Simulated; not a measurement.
# Doping ScCd (Pm-3m) with electrons and holes

Aim: follow the density of states, λ and the resistivity of ScCd (Pm-3m) as electrons are added or removed on a uniform background.

Method: DFT PBEsol, scalar-relativistic, plane waves, PAW; PAW set soft_1.

### Step 1. The starting structure

It takes space group Pm-3m (No. 221, cubic). The conventional cell has a = 3.526 Å, b = 3.526 Å, c = 3.526 Å, α = 90.00°, β = 90.00°, γ = 90.00°. Sc has 8 Cd at 3.05 Å nearest. Nearest to Cd lie 8 Sc at 3.05 Å. Farther neighbours are not listed.

### Step 2. Relaxation

Lattice constant and positions set the bands and the force constants, so the cell is relaxed first.

The input, input.yaml:

```yaml
crystal:
  lattice:
    - [3.52625559, 0.0, 0.0]
    - [0.0, 3.52625559, 0.0]
    - [0.0, 0.0, 3.52625559]
  atoms:
    - { symbol: Sc, position: [0.5, 0.5, 0.5] }
    - { symbol: Cd, position: [0.0, 0.0, 0.0] }
kpoints:
  mp_grid: { grid: [8, 8, 8] }
hamiltonian:
  xc: pbesol
  pseudopotentials: { kind: paw, paw: { folder: soft_1 }, xc_functional: pbe }
scf:
  occupations: { method: gaussian, width: 0.1 }
output:
  forces: true
  stress: true
  eigenvalues: true
  write_density: true
  write_potential: true
  elf: true
  volumetric_format: npy
relax:
  adjacent_minimum: "off"
  f_tol: 0.005
  max_steps: 80
  cell: { stress_tol: 0.05 }
```

On the command line:

```sh
$ dft run input.yaml --threads 4 --pin off --max-ram 12288MiB --backend cpu --events-out ev --progress --plain --runs-dir out
```

Numbers of over 12 decimals in the logs are rounded to 6 here.

The program printed:

```text
[the first part of the log is left out]
  E_xc         = -242.076488
  E_vxc        = -302.763726  (∫ρ·V_xc dr)
  E_paw        = -4992.999482  (= ΣΔE_a)
  E_vpaw       = -723.262342  (= ΣTr[D̂ρ^β])
  E_aug_tail   = 0.000348  (compensation charges beyond the density's cutoff)
  E_ewald      = -3782.553197
  E_core_change = 0.470986  (= ΣΔE_core)
  E_smearing   = -0.012361  (= −TS)
  E_closure    = 0.000000  (closes the sum)
  Σ components = -10296.164799   (vs F -10296.164799, Δ=0.00e0)
--- Forces (eV/Å), atoms counted from 1 ---
  atom   1  Sc    -0.00000000     0.00000000    -0.00000000
  atom   2  Cd    -0.00000000     0.00000000    -0.00000000
  max |Σ_I F_I| component: 3.94e-30 eV/Å
--- Stress (GPa, compression-positive) ---
       -0.001841      -0.000000      -0.000000
       -0.000000      -0.001841      -0.000000
       -0.000000      -0.000000      -0.001841
  P = ⅓ Tr σ = -0.0018 GPa (-0.018 kbar)
--- Band table (eV; the first three rows and the last of 35) ---
  k-point 0: bands = ["-89.6610", "-50.7185", "-50.7185", "-50.7185", "-36.8342", "-15.4938", "-15.4938", "-15.4938", "4.0034", "4.0034", "4.4791", "4.4791", "4.4791", "5.3855", "13.0448", "13.0448", "15.4067", "15.4067", "15.4067", "17.9348"]
  k-point 1: bands = ["-89.6609", "-50.7191", "-50.7185", "-50.7185", "-36.8328", "-15.5120", "-15.4925", "-15.4925", "4.0182", "4.0624", "4.4598", "4.4598", "4.4851", "5.6106", "12.9357", "13.0427", "15.0364", "15.0364", "15.3925", "17.0387"]
  k-point 2: bands = ["-89.6609", "-50.7206", "-50.7184", "-50.7184", "-36.8294", "-15.5556", "-15.4894", "-15.4894", "4.0541", "4.1970", "4.4140", "4.4140", "4.4997", "6.2886", "12.2041", "13.0375", "14.4371", "14.4371", "15.3582", "16.0806"]
  k-point 34: bands = ["-89.6605", "-50.7221", "-50.7221", "-50.7221", "-36.8072", "-15.5874", "-15.5874", "-15.5874", "4.1277", "4.1277", "4.1277", "4.7911", "4.7911", "11.2970", "11.2970", "11.2970", "14.2296", "16.0472", "16.0472", "17.5706"]
--- Relaxed structure (4 steps of the walk, 4 accepted, 1 SCFs on fresh bases) ---
  F+E_penalty+E_count = -10296.16479906 eV   max|allowed force component| = 1.446e-30 eV/Å   (the final SCF, on the basis selected at the relaxed cell)
  cell:  # Å, volume = 42.3384 Å³
    - [3.485339, 0, 0]
    - [0, 3.485339, 0]
    - [0, 0, 3.485339]
  atoms:
    - { symbol: Sc, position: [0.5, 0.5, 0.5] }
    - { symbol: Cd, position: [0, 0, 0] }
```

It took 4.4 s on 4 threads of Arm Neoverse N1, shared host; peak memory 0.35 GiB; 15 s of CPU time.

The steps of the relaxation:

```csv
step,energy less that of the first step (eV),largest force component (eV/Å),pressure (GPa),volume (Å³)
1,0.0000,0.0000,-2.46,43.85
2,-0.0081,0.0000,1.58,41.50
3,-0.0121,0.0000,-0.09,42.39
4,-0.0121,0.0000,0.00,42.34
5,-0.0119,0.0000,0.00,42.34
```

The log counts 1 steps on a newly chosen plane-wave basis, not all of them marked here; energy and pressure can jump at such steps.

```csv
"conventional cell, symmetrised",before,after,change
a (Å),3.526,3.485,-1.2 %
b (Å),3.526,3.485,-1.2 %
c (Å),3.526,3.485,-1.2 %
volume (Å³/atom),21.92,21.17,-3.4 %
```

The relaxed structure:

```xyz
2
Lattice="3.4853 0.0000 0.0000 0.0000 3.4853 0.0000 0.0000 0.0000 3.4853" Properties=species:S:1:pos:R:3 pbc="T T T"
Sc    1.7427    1.7427    1.7427
Cd    0.0000    0.0000    0.0000
```

Numbers from this step:

```
pressure          : -0.001841 GPa
volume per atom   : 21.17 Å³/atom
metallic on mesh  : yes
gap on the k-mesh : 0 eV
```

Electrostatic potential energy in the ac plane at fractional y = 0.000, with atoms of Cd within 0.2 Å of it. With pseudopotentials it is smooth inside the atoms' cores, unlike the true potential.

Values in eV, 14 rows by 14 columns, each cell a mean:
```
-20 -19 -15  -8   4  12  15  15  15  12   1 -10 -16 -19
-18 -16 -12  -4   8  13  15  15  15  13   5  -6 -12 -16
-11 -10  -5   4  11  14  15  15  15  14  10   2  -6 -10
  0   2   6  11  13  14  15  15  15  14  13  10   5   1
 11  12  13  14  14  14  14  14  14  14  14  14  13  12
 15  15  15  15  15  14  14  14  14  14  15  15  15  15
 15  15  15  15  15  14  14  14  14  14  15  15  15  15
 15  15  15  15  15  14  14  14  14  14  15  15  15  15
 12  12  13  14  14  14  14  14  14  14  14  14  13  12
  3   5   9  12  14  14  15  15  15  14  13  11   8   4
 -9  -7  -2   6  12  14  15  15  15  14  11   4  -4  -8
-16 -15 -11  -2   9  13  15  15  15  13   6  -5 -12 -15
-20 -19 -15  -7   5  12  15  15  15  12   2 -10 -16 -19
-20 -20 -16  -9   3  12  15  15  15  11   0 -11 -18 -20
```
Columns run along a (3.5 Å; values clipped at the 3rd and 97th percentile), rows up along c (3.5 Å). Atoms in or near the plane, at fractional coordinates: Cd at (0.00, 0.00).

ELF in the ac plane at fractional y = 0.000, with atoms of Cd within 0.2 Å of it. It is the smooth field of the valence electrons, not physical close to the nuclei.

Values, 14 rows by 14 columns, each cell a mean:
```
0.87 0.73 0.47 0.32 0.24 0.25 0.34 0.38 0.32 0.23 0.25 0.35 0.52 0.78
0.59 0.49 0.37 0.28 0.23 0.28 0.37 0.41 0.35 0.26 0.24 0.30 0.39 0.52
0.37 0.34 0.29 0.25 0.26 0.33 0.40 0.42 0.39 0.31 0.25 0.26 0.30 0.35
0.26 0.25 0.24 0.25 0.32 0.37 0.39 0.40 0.39 0.37 0.30 0.25 0.24 0.25
0.23 0.24 0.27 0.33 0.37 0.37 0.34 0.32 0.34 0.37 0.37 0.31 0.26 0.23
0.31 0.32 0.36 0.39 0.38 0.33 0.27 0.25 0.28 0.34 0.39 0.39 0.35 0.32
0.38 0.39 0.41 0.42 0.38 0.30 0.24 0.21 0.25 0.32 0.40 0.42 0.41 0.38
0.33 0.34 0.37 0.40 0.38 0.32 0.26 0.24 0.27 0.34 0.39 0.40 0.37 0.34
0.24 0.25 0.29 0.34 0.38 0.36 0.32 0.30 0.33 0.37 0.37 0.33 0.28 0.25
0.24 0.24 0.24 0.27 0.34 0.38 0.38 0.38 0.38 0.37 0.32 0.26 0.23 0.24
0.34 0.31 0.28 0.24 0.27 0.34 0.40 0.42 0.39 0.33 0.25 0.25 0.28 0.32
0.53 0.45 0.35 0.28 0.24 0.29 0.37 0.41 0.36 0.27 0.24 0.29 0.37 0.47
0.83 0.68 0.45 0.31 0.24 0.25 0.34 0.39 0.32 0.24 0.25 0.34 0.49 0.73
0.95 0.83 0.53 0.34 0.24 0.24 0.33 0.38 0.31 0.23 0.26 0.37 0.59 0.87
```
Columns run along a (3.5 Å), rows up along c (3.5 Å). Atoms in or near the plane, at fractional coordinates: Cd at (0.00, 0.00).

Valence density in the ac plane at fractional y = 0.000, with atoms of Cd within 0.2 Å of it. It is the smooth field of the valence electrons, not physical close to the nuclei.

Ten steps, logarithmic in the rise over the least value, from '_' (0 e/Å³) to '@' (25 e/Å³), each cell a mean:
```
@@%%##==::________..::++##@@
%%##++--..__________..==**##
++++--::..__________..::==++
::::....______________....::
....______________________..
____________________________
____________________________
____________________________
..__________________________
::....________________....::
++==--..____________..::--==
####++--..__________..--++##
@@%%##==..________..::++##%%
@@@@##++::..______..::++%%@@
```
Columns run along a (3.5 Å), rows up along c (3.5 Å). Atoms in or near the plane, at fractional coordinates: Cd at (0.00, 0.00).

The largest force is now zero by symmetry and the largest stress component 0.0018 GPa, small enough for phonons.

(Part 1 of 5 ends here.)

[Logs are printed without paths, hosts, clocks, repeated set-up lines and the standing remarks that a program may print on its own settings, such as how far it seeks lower states.]

[Hosts, paths, dates, database ids (printed as entryN), source tags and the programs' standing remarks are cut or masked in the printed files.]
